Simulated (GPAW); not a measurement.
# wurtzite (ZnO)₁₋ₓ(CdO)ₓ at x = 0.875: the O K absorption edge, part 2 of 3

What does the O K edge look like in wurtzite (ZnO)₁₋ₓ(CdO)ₓ at x = 0.875?

GPAW 26.7.0; X-ray absorption from dipole matrix elements to empty bands, plane-wave PAW PBE.

So far. Step 3 (Ground state of the crystal): The mesh shows no gap, so the system is treated as a metal and the core electron is put at the Fermi level (neutral cell).

## Step 5: Spectrum with XCH, O atom 2

The holes are 5.8 Å apart. In GPAW the data set carries the hole's charge, so charge=0 means a charged cell and charge=-1 a neutral one. The excited electron is kept in the cell, where it fills the lowest empty states and screens the hole. After the field has converged, empty bands are computed with the density fixed and the dipole matrix elements are summed.

The absorber has 1 Zn at 2.00 Å and 3 Cd at 2.21 Å (distorted tetrahedral).

xas.py

```python
import numpy as np
from ase import Atoms
from ase.parallel import parprint, paropen
from gpaw import GPAW, PW, FermiDirac, Mixer, MixerDif, setup_paths
from gpaw.test import gen
setup_paths.insert(0, '.')
gen('O', name='fch1s', xcname='PBE', corehole=(1, 0, 1), write_xml=True)
from gpaw.mpi import world
world.barrier()

atoms = Atoms('CdOZnOCdOCdOCdOCdOCdOCdO',
    cell=[[7.2175, 0, 0],
     [0, 6.250538, 0],
     [0, 0, 5.778375]],
    scaled_positions=[[0.9989623, 0.0084768, 0.9990148],
     [0.9991388, 0.3325733, 0.1519428],
     [0.9991899, 0.3330399, 0.4987629],
     [0.9995976, 0.0284219, 0.6120697],
     [0.2424496, 0.4955982, 0.9992808],
     [0.2462142, 0.8315836, 0.1160152],
     [0.2424496, 0.831248, 0.5024976],
     [0.2291694, 0.4873971, 0.6104375],
     [0.4993109, 0.9989842, 0.0028964],
     [0.4991198, 0.3366945, 0.1165117],
     [0.4988952, 0.3361192, 0.5039193],
     [0.4995467, 0.9954022, 0.6151823],
     [0.7557486, 0.4948343, 0.9989486],
     [0.7520531, 0.8307176, 0.1165436],
     [0.7565421, 0.8318109, 0.5030037],
     [0.7689339, 0.4874813, 0.6103335]],
    pbc=True)
atoms.calc = calc = GPAW(legacy_gpaw=True, mode=PW(500, force_complex_dtype=True), xc='PBE', setups={1: 'fch1s'},
    kpts={'size': (3, 3, 3), 'gamma': True}, occupations=FermiDirac(0.1),
    charge=-1, mixer=Mixer(0.1, 5, 50), maxiter=150,
    convergence={'density': 0.0001, 'eigenstates': 1e-6}, txt='scf.txt')
energy = atoms.get_potential_energy() + calc.get_reference_energy()
ef = calc.get_fermi_level()
out = dict(energy=energy, fermi=ef, forces=atoms.get_forces().tolist())
parprint(f'all-electron energy {energy:.4f} eV, Fermi level {ef:.4f} eV')
ev = np.array([[calc.get_eigenvalues(k, s) for k in range(len(calc.get_ibz_k_points()))] for s in range(calc.get_number_of_spins())])
out['homo'], out['lumo'], out['counts'] = ev[ev < ef].max(), ev[ev > ef].min(), sorted(set((ev < ef).sum((0, 2)).tolist()))
out['filled'] = (ev[:, 0] < ef).sum(1).tolist()

from ase.units import Ha
from gpaw.xas import dipole_matrix_elements
nb = int(calc.get_number_of_electrons() / 2) + 134
top, nb = nb, nb + 8 + nb // 12
nscf = calc.fixed_density(kpts={'size': (4, 4, 4), 'gamma': True}, nbands=nb,
    convergence={'bands': top, 'eigenstates': 5e-3}, maxiter=60, txt='nscf.txt')
cell = atoms.cell.array
ops = [cell.T @ U.T @ np.linalg.inv(cell.T) for U in nscf.wfs.kd.symmetry.op_scc]
E = np.arange(-6, 30, 0.1)
fwhm = np.interp(E, [4, 25], [0.9, 3.5])
Y, X, zero, highest = 0, 0, 1e9, 1e9
for spin in range(nscf.get_number_of_spins()):
    wfs = nscf.wfs
    mine = wfs.bd.get_slice()  # this rank's bands
    A = dipole_matrix_elements(wfs.setups[1])
    eps = np.zeros((wfs.kd.nibzkpts, nb))
    d = np.zeros((3, A.shape[1], wfs.kd.nibzkpts, nb), complex)
    for kpt in wfs.kpt_u:
        if kpt.s == spin and 1 in kpt.P_ani:
            eps[kpt.k, mine] = kpt.eps_n * Ha
            d[:, :, kpt.k, mine] = (kpt.weight * wfs.nspins / 2) ** 0.5 * np.inner(A, kpt.P_ani[1])
    world.sum(eps)
    world.sum(d)
    T = np.einsum('amkn,bmkn->abkn', d, d.conj()).real
    T = sum(np.einsum('ai,ijkn,bj->abkn', R, T, R) for R in ops) / len(ops)
    empty = eps > ef
    zero, highest = min(zero, eps[empty].min()), min(highest, eps[:, top - 1].min())
    lines = [(eps, T, empty)] if spin == 0 else lines + [(eps, T, empty)]
for eps, T, empty in lines:
    f = np.einsum('aakn->akn', T).reshape(3, -1)
    x = eps.ravel() - zero
    w = np.interp(x, E, fwhm) / 2.35482
    g = np.exp(-0.5 * ((E[:, None] - x) / w) ** 2) / (w * (2 * np.pi) ** 0.5)
    Y = Y + (f * empty.ravel()) @ g.T
    X = X + (f * ~empty.ravel()) @ g.T
out.update(E=E.round(2).tolist(), xas=Y.tolist(), xes=X.tolist(), zero=zero, valid=highest - zero, nk=len(eps), nb=nb)
for i in range(0, len(E), 10):
    parprint(f'{E[i]:7.2f}', *(f'{v:10.3e}' for v in Y[:, i]))
import json
with paropen('out.json', 'w') as f:
    json.dump(out, f)
```

Started as:

```sh
$ OMP_NUM_THREADS=1 mpirun -n 4 gpaw python xas.py
```

Numbers of over 12 decimals in the logs are rounded to 6 here.

Output:

```text
Input parameters:
  charge: -1
  convergence: {density: 0.0001,
                eigenstates: 1e-06}
  kpts: {gamma: True,
         size: (3, 3, 3)}
  maxiter: 150
  mixer: {backend: pulay,
          beta: 0.1,
          method: separate,
          nmaxold: 5,
          weight: 50}
  mode: {ecut: 500.0,
         force_complex_dtype: True,
         name: pw}
  occupations: {fixmagmom: False,
                name: fermi-dirac,
                width: 0.1}
  setups: {1: fch1s}
  xc: PBE

Initialize ...

[... PAW data sets ...]

Reference energy: -1129845.174485  # eV

Spin-paired calculation

[... convergence settings ...]
Symmetries present (total): 1
  [... symmetry matrices ...]

27 k-points: 3 x 3 x 3 Monkhorst-Pack grid
14 k-points in the irreducible part of the Brillouin zone
       k-points in crystal coordinates                weights
   0:     0.00000000    0.00000000    0.00000000          1/27
   1:     0.00000000    0.00000000    0.33333333          2/27
   2:     0.00000000    0.33333333   -0.33333333          2/27
   3:     0.00000000    0.33333333    0.00000000          2/27
   4:     0.00000000    0.33333333    0.33333333          2/27
   5:     0.33333333   -0.33333333   -0.33333333          2/27
   6:     0.33333333   -0.33333333    0.00000000          2/27
   7:     0.33333333   -0.33333333    0.33333333          2/27
   8:     0.33333333    0.00000000   -0.33333333          2/27
   9:     0.33333333    0.00000000    0.00000000          2/27
          ...
  13:     0.33333333    0.33333333    0.33333333          2/27

Wave functions: Plane wave expansion
  Cutoff energy: 500.000 eV
  Number of coefficients (min, max): 6595, 6653
  Pulay-stress correction: 0.000000 eV/Ang^3 (de/decut=0.000000)
  Using FFTW library
  Wavefunction extrapolation:
    Improved wavefunction reuse through dual PAW basis

Occupation numbers: Fermi-Dirac:
  width: 0.1000  # eV

Eigensolver
   Davidson(niter=2)

Densities:
  Coarse grid: 40*35*30 grid
  Fine grid: 80*70*60 grid
  Total Charge: 0.000000

Density mixing:
  Method: separate
  Backend: pulay
  Linear mixing parameter: 0.1
  old densities: 5
  Width of damping distribution: 1.1
  Damping of long wavelength oscillations: 50

[... Hamiltonian set-up ...]
Number of atoms: 16
Number of atomic orbitals: 104
Number of bands in calculation: 91
Number of valence electrons: 145
Bands to converge: occupied

... initialized

Initializing position-dependent things.

Density initialized from atomic densities
Creating initial wave functions:
  91 bands from LCAO basis set

Positions:
   0 Cd     7.210010    0.052985    5.772682    ( 0.0000,  0.0000,  0.0000)
   1 O      7.211284    2.078762    0.877982    ( 0.0000,  0.0000,  0.0000)
   2 Zn     7.211653    2.081679    2.882039    ( 0.0000,  0.0000,  0.0000)
   3 O      7.214596    0.177652    3.536768    ( 0.0000,  0.0000,  0.0000)
   4 Cd     1.749880    3.097755    5.774219    ( 0.0000,  0.0000,  0.0000)
   5 O      1.777051    5.197845    0.670379    ( 0.0000,  0.0000,  0.0000)
   6 Cd     1.749880    5.195747    2.903620    ( 0.0000,  0.0000,  0.0000)
[...]
13 O      5.427943    5.192432    0.673433    ( 0.0000,  0.0000,  0.0000)
  14 Cd     5.460343    5.199266    2.906544    ( 0.0000,  0.0000,  0.0000)
  15 O      5.549780    3.047020    3.526736    ( 0.0000,  0.0000,  0.0000)

Unit cell:
           periodic     x           y           z      points  spacing
  1. axis:    yes    7.217500    0.000000    0.000000    40     0.1804
  2. axis:    yes    0.000000    6.250538    0.000000    35     0.1786
  3. axis:    yes    0.000000    0.000000    5.778375    30     0.1926

  Lengths:   7.217500   6.250538   5.778375
  Angles:   90.000000  90.000000  90.000000

Effective grid spacing dv^(1/3) = 0.1838

iter:   1   -99.173744
iter:   2   -90.113815   -0.89  -1.01
iter:   3   -80.821586   -0.42  -1.12
iter:   4   -80.455631   -1.51  -1.42
iter:   5   -80.528407   -1.83  -1.54
iter:   6   -80.241391   -2.06  -2.12
iter:   7   -80.225870   -2.95  -2.27
iter:   8   -80.224894c  -3.73  -2.56
iter:   9   -80.224369c  -3.57  -2.63
iter:  10   -80.224336c  -4.01  -3.12
iter:  11   -80.224248c  -4.97  -3.33
iter:  12   -80.224180c  -5.19  -3.38
iter:  13   -80.224215c  -5.52  -3.60
iter:  14   -80.224224c  -6.14c -3.84
iter:  15   -80.224205c  -6.24c -3.79
iter:  16   -80.224193c  -6.09c -4.02c

Converged after 16 iterations.

Dipole moment: (1.116286, -3.183408, -4.007214) |e|*Ang

Energy contributions relative to reference atoms: (reference = -1129845.174485)

Kinetic:       +192.058456
Potential:     -177.104074
External:        +0.000000
XC:             -95.497311
Entropy (-ST):   -0.052661
Local:           +0.345067
SIC:             +0.000000
--------------------------
Free energy:    -80.250523
Extrapolated:   -80.224193

Showing only first 2 kpts
 Kpt  Band  Eigenvalues  Occupancy
  0    70      3.34575    2.00000
  0    71      3.48023    2.00000
  0    72      3.52404    2.00000
  0    73      7.16599    0.00000

  1    70      3.37835    2.00000
  1    71      3.42354    2.00000
  1    72      4.79102    1.98792
[...]
Fermi level: 5.30137

No gap
No difference between direct/indirect transitions

Forces in eV/Ang:
  0 Cd   -0.00513   -1.35040   -0.63753
  1 O     0.00650    0.02733    0.37235
  2 Zn   -0.00872    0.02648    1.80226
  3 O     0.00048    0.42462   -0.09423
  4 Cd    1.20985    0.70792   -0.63902
  5 O    -0.29204   -0.06716   -0.04589
  6 Cd    0.17343    0.05295    0.07130
[...]
13 O     0.29493   -0.05036   -0.05940
 14 Cd   -0.16963    0.02772    0.06096
 15 O     0.33205   -0.19263   -0.09749
Scalar-relativistic atomic PBE calculation for O (Oxygen, Z=8)
Core hole in 1s state (1s occupation: 1.0)
300 radial gridpoints.
|------------------------------------------------|
|------------------------------------------------|
[... the atom generator's iteration count ...]

Energy contributions:
-------------------------
Kinetic:      +54.482386
XC:            -6.221029
Potential:   -102.872811
-------------------------
Total:        -54.611454

state      eigenvalue         ekin         rmax
-----------------------------------------------
1s^1.0 :   -21.894578    30.998381        0.126
2s^2.0 :    -1.608483     4.112072        0.796
2p^4.0 :    -1.062351     3.814965        0.685
-----------------------------------------------
(units: Bohr and Hartree)

Generating PAW setup
Kinetic energy of the core from tauc = 31.023928
Cutoffs:
rc(s)=1.300
rc(p)=1.130
rc(d)=1.170
rc(vbar)=1.300
rc(comp)=1.260
rc(nct)=1.300

Kinetic energy of the core states: 30.998381
Charge: 1.0
Core electrons: 1.0
Valence electrons: 6.0
Pseudo-core charge: 0.000187
Shape function alpha=6.299
Pseudo-electron charge 5.288669
state    eigenvalue         norm
--------------------------------
2s(2) :    -1.608483     1.066038
*s    :    -0.608483
2p(4) :    -1.062351     0.789101
*p    :    -0.062351
*d    :     0.000000
--------------------------------

Diagonalizing with gridspacing h=0.050

state   all-electron     PAW
-------------------------------
2s:      -1.608483    -1.609927
2p:      -1.062351    -1.068630
*d:                   -0.061610
*f:                   -0.013338
-------------------------------
all-electron energy -1129925.3987 eV, Fermi level 5.3014 eV
[...]
27.00  3.656e-05  3.688e-05  3.935e-05
  28.00  4.128e-05  4.188e-05  4.538e-05
  29.00  4.682e-05  4.802e-05  5.146e-05
```

It took 4.2 min on 4 MPI ranks of Intel Xeon Platinum 8488C (Sapphire Rapids), shared host; peak memory 0.75 GiB.

The O K spectrum, O atom 2, excited-electron core hole (neutral cell) (energy from the lowest empty level; intensity scaled to a mean of 1 over the first 20 eV):

```
E (eV)  isotropic  ε ∥ x  ε ∥ y  ε ∥ z
  -2.0       0.00   0.00   0.00   0.00
  -1.0       0.00   0.00   0.00   0.00
   0.0       0.25   0.25   0.24   0.25
   1.0       0.74   0.79   0.66   0.76
   2.0       1.17   1.30   1.24   0.96
   3.0       1.37   1.34   1.55   1.22
   4.0       2.13   2.11   2.11   2.18
   5.0       2.54   2.35   2.18   3.10
   6.0       0.98   0.79   0.99   1.15
   7.0       1.01   0.73   0.87   1.44
   8.0       0.94   0.94   0.81   1.06
   9.0       1.09   1.20   1.10   0.96
  10.0       1.04   1.09   1.14   0.89
  11.0       0.66   0.61   0.60   0.76
  12.0       0.46   0.38   0.34   0.65
  13.0       0.36   0.26   0.27   0.56
  14.0       0.38   0.28   0.33   0.54
  15.0       0.52   0.46   0.51   0.59
  16.0       0.73   0.70   0.73   0.78
  17.0       0.89   0.90   0.90   0.87
  18.0       1.00   1.10   1.06   0.85
  19.0       1.13   1.29   1.22   0.89
  20.0       1.23   1.35   1.30   1.05
  21.0       1.26   1.28   1.27   1.23
  22.0       1.20   1.15   1.19   1.25
  23.0       1.03   1.01   1.04   1.05
  24.0       0.83   0.84   0.85   0.79
  25.0       0.67   0.69   0.69   0.64
  26.0       0.61   0.61   0.61   0.62
  27.0       0.65   0.63   0.63   0.68
  28.0       0.74   0.71   0.72   0.78
  29.0       0.84   0.80   0.83   0.88
```

Main maxima below 24 eV (height): 4.7 eV (2.80), 7.1 eV (1.02), 9.4 eV (1.13) and 20.8 eV (1.26). A K edge sees empty p states on the absorber.

The total-energy difference is 537.51 eV. One term is added: -8.91 eV, since the hole is spin-paired here and a spin-polarised one costs that much less in the free atom (computed apart). The photon energy is then 528.60 eV. The functional leaves an error of a few eV in such absolute values.

## Step 6: Reference energy of the cell

The absorbing element, whose data set is made anew, changes for the next run, so it gets a reference energy of its own.

scf.py

```python
import numpy as np
from ase import Atoms
from ase.parallel import parprint, paropen
from gpaw import GPAW, PW, FermiDirac, Mixer, MixerDif, setup_paths
from gpaw.test import gen
setup_paths.insert(0, '.')
gen('Zn', name='nch1s', xcname='PBE', corehole=(1, 0, 0), write_xml=True)
from gpaw.mpi import world
world.barrier()

atoms = Atoms('CdOZnOCdOCdOCdOCdOCdOCdO',
    cell=[[7.2175, 0, 0],
     [0, 6.250538, 0],
     [0, 0, 5.778375]],
    scaled_positions=[[0.9989623, 0.0084768, 0.9990148],
     [0.9991388, 0.3325733, 0.1519428],
     [0.9991899, 0.3330399, 0.4987629],
     [0.9995976, 0.0284219, 0.6120697],
     [0.2424496, 0.4955982, 0.9992808],
     [0.2462142, 0.8315836, 0.1160152],
     [0.2424496, 0.831248, 0.5024976],
     [0.2291694, 0.4873971, 0.6104375],
     [0.4993109, 0.9989842, 0.0028964],
     [0.4991198, 0.3366945, 0.1165117],
     [0.4988952, 0.3361192, 0.5039193],
     [0.4995467, 0.9954022, 0.6151823],
     [0.7557486, 0.4948343, 0.9989486],
     [0.7520531, 0.8307176, 0.1165436],
     [0.7565421, 0.8318109, 0.5030037],
     [0.7689339, 0.4874813, 0.6103335]],
    pbc=True)
atoms.calc = calc = GPAW(legacy_gpaw=True, mode=PW(500, force_complex_dtype=True), xc='PBE', setups={2: 'nch1s'},
    kpts={'size': (3, 3, 3), 'gamma': True}, occupations=FermiDirac(0.1),
    charge=0, mixer=Mixer(0.1, 5, 50), maxiter=150,
    convergence={'density': 0.0001, 'eigenstates': 1e-6}, txt='scf.txt')
energy = atoms.get_potential_energy() + calc.get_reference_energy()
ef = calc.get_fermi_level()
out = dict(energy=energy, fermi=ef, forces=atoms.get_forces().tolist())
parprint(f'all-electron energy {energy:.4f} eV, Fermi level {ef:.4f} eV')
ev = np.array([[calc.get_eigenvalues(k, s) for k in range(len(calc.get_ibz_k_points()))] for s in range(calc.get_number_of_spins())])
out['homo'], out['lumo'], out['counts'] = ev[ev < ef].max(), ev[ev > ef].min(), sorted(set((ev < ef).sum((0, 2)).tolist()))
out['filled'] = (ev[:, 0] < ef).sum(1).tolist()
import json
with paropen('out.json', 'w') as f:
    json.dump(out, f)
```

Started as:

```sh
$ OMP_NUM_THREADS=1 mpirun -n 4 gpaw python scf.py
```

Output:

```text
Input parameters:
  convergence: {density: 0.0001,
                eigenstates: 1e-06}
  kpts: {gamma: True,
         size: (3, 3, 3)}
  maxiter: 150
  mixer: {backend: pulay,
          beta: 0.1,
          method: separate,
          nmaxold: 5,
          weight: 50}
  mode: {ecut: 500.0,
         force_complex_dtype: True,
         name: pw}
  occupations: {fixmagmom: False,
                name: fermi-dirac,
[...]
*s    :     0.780349
4p(0) :    -0.041035     1.007410
*p    :     0.958965
3d(10):    -0.372700     0.153765
*d    :     0.627300
--------------------------------

Diagonalizing with gridspacing h=0.050

state   all-electron     PAW
-------------------------------
4s:      -0.219651    -0.219820
4p:      -0.041035    -0.041071
3d:      -0.372700    -0.373322
*f:                    0.071886
-------------------------------
all-electron energy -1130462.9060 eV, Fermi level 3.6784 eV
[key lines of the parts left out:]
Converged after 12 iterations.
Dipole moment: (1.089857, -2.999958, -3.669362) |e|*Ang
Free energy:    -62.947664
Fermi level: 3.67839
```

The job ended after 45 s (4 MPI ranks; peak memory 0.36 GiB).

Reference energy: -1130462.906 eV with the cores included.

[end of part 2 of 3]

[Banner, clock and machine lines of the logs are left out without a mark of their own.]

[Logs are printed without paths, hosts, clocks, repeated set-up lines and the standing remarks that a program may print on its own settings, such as how far it seeks lower states.]

[Hosts, paths, dates, database ids (printed as entryN), source tags and the programs' standing remarks are cut or masked in the printed files.]

[Lists of maxima count a maximum above −3 eV only where it reaches 4 % of the highest in the window and stands out from its surroundings by 2 % of it (1.5 % where it reaches 55 %); shoulders and weaker maxima are passed over, and of the rest the first, up to two pre-edge ones and the few strongest are named.]
